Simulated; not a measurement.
# Bands, cutoff and cost in G0W0 for SnTe (puckered monolayer (GeS type)), part 2 of 2

Aim: see how the G0W0 gap of SnTe (puckered monolayer (GeS type)) on PBE moves with empty bands and screening cutoff, and what each rung costs.

G0W0 on PBE, plane waves, PAW. Known limits of the many-body steps: not at the basis limit; coarse mesh for a sheet; no spin-orbit coupling.

So far. Step 4 (1607 empty bands, screening to 110 eV): Against the run with 6×6×1 mesh, 747 empty bands, screening to 66 eV, the gap moves by +0.05 eV.

### 5. Changing the k mesh: 4×4×1 mesh, 747 empty bands, screening to 66 eV

Only the mesh changes. It samples the long-range screening, which converges on its own terms. Bands and cutoff differ from the step before, so it is read against an earlier run that matches them.

Contents of input.yaml:

```yaml
crystal:
  lattice:
    - [4.5594486497, 0.0, 0.0]
    - [0.0, 4.5616783254, 0.0]
    - [0.0, 0.0, 29.5]
  atoms:
    - { symbol: Sn, position: [0.0553144511, 0.0, 0.5452180727] }
    - { symbol: Te, position: [0.5446855489, 0.5, 0.5535172982] }
    - { symbol: Sn, position: [0.5553144511, 0.5, 0.4547819273] }
    - { symbol: Te, position: [0.0446855489, 0.0, 0.4464827018] }
  periodic: [true, true, false]
kpoints:
  mp_grid: { grid: [4, 4, 1] }
hamiltonian:
  xc: pbe
scf:
  occupations: { method: fixed }
gw:
  n_empty_bands: 747
  ecut_chi: 66.0
  qp_bands: [v2, c2]
  qp_kpoints: band_edges
  screening: { model: contour_deformation }
```

Launch:

```sh
$ dft run input.yaml --threads 3 --pin off --max-ram 92160MiB --backend cuda --events-out ev --progress --plain --runs-dir out --devices 1 --max-vram 13GiB
```

Numbers of over 12 decimals in the logs are rounded to 6 here.

What it wrote:

```text
GPUs: using 1 of 1 available (devices: 1).
[...]
GPU FFT provider: cuFFT
GPU libraries: cuBLAS 13.8.2, cuFFT 12.4.0, cuSOLVER 12.3.4
Crystal: 4 atoms, lattice volume = 613.563 Å³
Basis set: ecut = 420 eV, 11979 PW (Γ)
Bands: 36, of which v1, the nominal top of the filled ones, is band 30 counted from 1 (29 counted from 0)
Symmetry: 4 space group operations
[...]
k-points: 9 of 16 (time reversal used)
[...]
1    32     -2.2927    -8.4941    -3.3785   -12.0521  0.6923    -2.1113    -2.1131  root
[...]
6    29     -4.5656   -13.2747     0.1791   -12.8912  0.6959    -4.7719    -4.7700  root
     6    30     -4.5656   -13.2747     0.1791   -12.8912  0.6959    -4.7719    -4.7700  root
     6    31     -3.0577    -8.6083    -3.0491   -11.8012  0.6939    -2.9129    -2.9139  root
     6    32     -3.0577    -8.6083    -3.0491   -11.8012  0.6939    -2.9129    -2.9139  root
[key lines of the parts left out:]
SCF converged after 7 iterations
Free energy (F): -26009.264331 eV
Fermi energy:    -4.535795 eV
```

It took 46 s on 1 × NVIDIA H100 80GB HBM3 (shared by 6 runs) with 3 threads of AMD EPYC 7R13 (Zen 3), shared host; peak memory 3.4 GiB; 72 s of CPU time.

Numbers from this step:

```
bands summed                                 : 777
plane waves in the screening matrix          : 731
G0W0 gap on the mesh                         : 1.843 eV
k of the valence top                         : 0.25, 0.25, 0
k of the conduction bottom                   : 0, -0.5, 0
starting gap on the mesh                     : 1.476 eV
least direct G0W0 gap on the computed points : 1.851 eV
```

Against the run with 6×6×1 mesh, 747 empty bands, screening to 66 eV, the gap moves by +0.29 eV, while the start moved by +0.26 eV. A band edge is found at another k point on this mesh.

### 6. Changing the k mesh: 2×2×1 mesh, 747 empty bands, screening to 66 eV

input.yaml, as its differences from that of step 5:

```diff
@@ -12,3 +12,3 @@
 kpoints:
-  mp_grid: { grid: [4, 4, 1] }
+  mp_grid: { grid: [2, 2, 1] }
 hamiltonian:
```

What it wrote:

```text
GPUs: using 1 of 1 available (devices: 1).
[...]
concurrent solve slots: 2 of 3 are kept, ahead of what memory takes: no pass of the eigensolver takes more rounds on 2
[...]
GPU FFT provider: cuFFT
GPU libraries: cuBLAS 13.8.2, cuFFT 12.4.0, cuSOLVER 12.3.4
Crystal: 4 atoms, lattice volume = 613.563 Å³
Basis set: ecut = 420 eV, 11979 PW (Γ)
[...]
2    31     -2.9800    -8.0889    -3.6851   -11.7720  0.6794    -2.9820    -2.9820  root
     2    32     -2.9800    -8.0889    -3.6851   -11.7720  0.6794    -2.9820    -2.9820  root
     3    29     -5.9523   -14.3022     1.6835   -12.5199  0.6822    -6.0511    -6.0510  root
     3    30     -5.9523   -14.3022     1.6835   -12.5199  0.6822    -6.0511    -6.0510  root
     3    31     -1.3211    -7.4229    -3.7351   -11.0548  0.6729    -1.4317    -1.4243  root
     3    32     -1.3211    -7.4229    -3.7351   -11.0548  0.6729    -1.4317    -1.4243  root
[key lines of the parts left out:]
SCF converged after 8 iterations
Free energy (F): -26008.202232 eV
Fermi energy:    -4.446968 eV
```

The job ended after 19 s (1 × NVIDIA H100 80GB HBM3 (shared by 6 runs) with 3 threads; peak memory 2.4 GiB).

This step gave:

```yaml
bands_summed: 777
plane_waves_in_the_screening_matrix: 731
g0w0_gap_on_the_mesh: 1.450 eV
k_of_the_valence_top: 0, -0.5, 0
k_of_the_conduction_bottom: 0, -0.5, 0
starting_gap_on_the_mesh: 1.467 eV
least_direct_g0w0_gap_on_the_computed_points: 1.450 eV
```

Against the run with 4×4×1 mesh, 747 empty bands, screening to 66 eV, the gap moves by −0.39 eV. A band edge is found at another k point on this mesh.

### 7. Convergence and cost

Times are wall times on 1 × NVIDIA H100 80GB HBM3 (shared by 6 runs) with 3 threads of AMD EPYC 7R13 (Zen 3), shared host, good to a factor of about two.

```tsv
mesh	files	frequency	bands summed	cutoff (eV)	start (eV)	G0W0 (eV)	time	host memory (GiB)
6×6×1	default PAW	contour deformation	294	33	1.211	1.455	53 s	2.3
6×6×1	default PAW	contour deformation	777	66	1.211	1.551	2.1 min	5.2
6×6×1	default PAW	contour deformation	1637	110	1.211	1.605	5.3 min	12
4×4×1	default PAW	contour deformation	777	66	1.476	1.843	46 s	3.4
2×2×1	default PAW	contour deformation	777	66	1.467	1.450	19 s	2.4
```

The parts of the quasiparticle energy at the two band edges (eV; QP = start + Σx + Σc − Vxc):

```tsv
run	edge	start	Σx	Σc	Vxc	Z	QP
294 bands	valence top	-4.39	-14.16	0.61	-13.74	0.71	-4.21
294 bands	conduction bottom	-3.18	-8.41	-2.79	-11.62	0.71	-2.75
777 bands	valence top	-4.39	-14.16	0.24	-13.74	0.70	-4.57
777 bands	conduction bottom	-3.18	-8.41	-3.06	-11.62	0.71	-3.02
1637 bands	valence top	-4.39	-14.16	0.04	-13.74	0.70	-4.77
1637 bands	conduction bottom	-3.18	-8.41	-3.20	-11.62	0.70	-3.17
```

### 8. Outcome

```yaml
294_bands_33_ev: 1.455 eV
777_bands_66_ev: 1.551 eV
1637_bands_110_ev: 1.605 eV
estimated_limit_in_bands_and_cutoff: 1.65 eV
mesh_and_start: 6×6×1, PBE
```

A line in one over the bands through the two highest rungs gives 1.65 eV, +0.05 eV from the top rung; the pair below gives 1.61 eV, so the estimate is still climbing. The rungs stand 0.20 eV (294 bands), 0.10 eV (777 bands) and 0.05 eV (1637 bands) from it. From 294 to 1637 bands the gap moves by +0.15 eV while the time grows 6.1-fold. Σc changes by −0.56 eV at the valence top and −0.41 eV at the conduction bottom, so the levels themselves move more than the gap between them. On the 4×4×1 mesh in place of 6×6×1 the gap differs by +0.29 eV, of which +0.26 eV is already in the start. On the 2×2×1 mesh in place of 6×6×1 the gap differs by −0.10 eV, of which +0.26 eV is already in the start. The cheapest rung within 0.1 eV of this estimate is that with 1637 bands (5.3 min). The 6×6×1 mesh misses a band edge: over a band path and its finer mesh (run apart) the PBE gap is 0.72 eV, so the G0W0 gap over the zone may lie about 0.49 eV below its value on the mesh. The mesh in the plane is coarse for a sheet; gap and any exciton binding can still move on denser ones. The many-body steps are scalar-relativistic: spin-orbit coupling is not in them.

[Paths, hosts, dates, memory and timing lines, banners, echoed tables and standing remarks are left out of the program output.]

[Logs are printed without paths, hosts, clocks, repeated set-up lines and the standing remarks that a program may print on its own settings, such as how far it seeks lower states.]

[Runs of the session that timed out or met a known fault of the program may be left out.]

[Cells called generated may have been cut or substituted from an entry of the Crystallography Open Database or the Materials Project.]

[Hosts, paths, dates, database ids (printed as entryN), source tags and the programs' standing remarks are cut or masked in the printed files.]
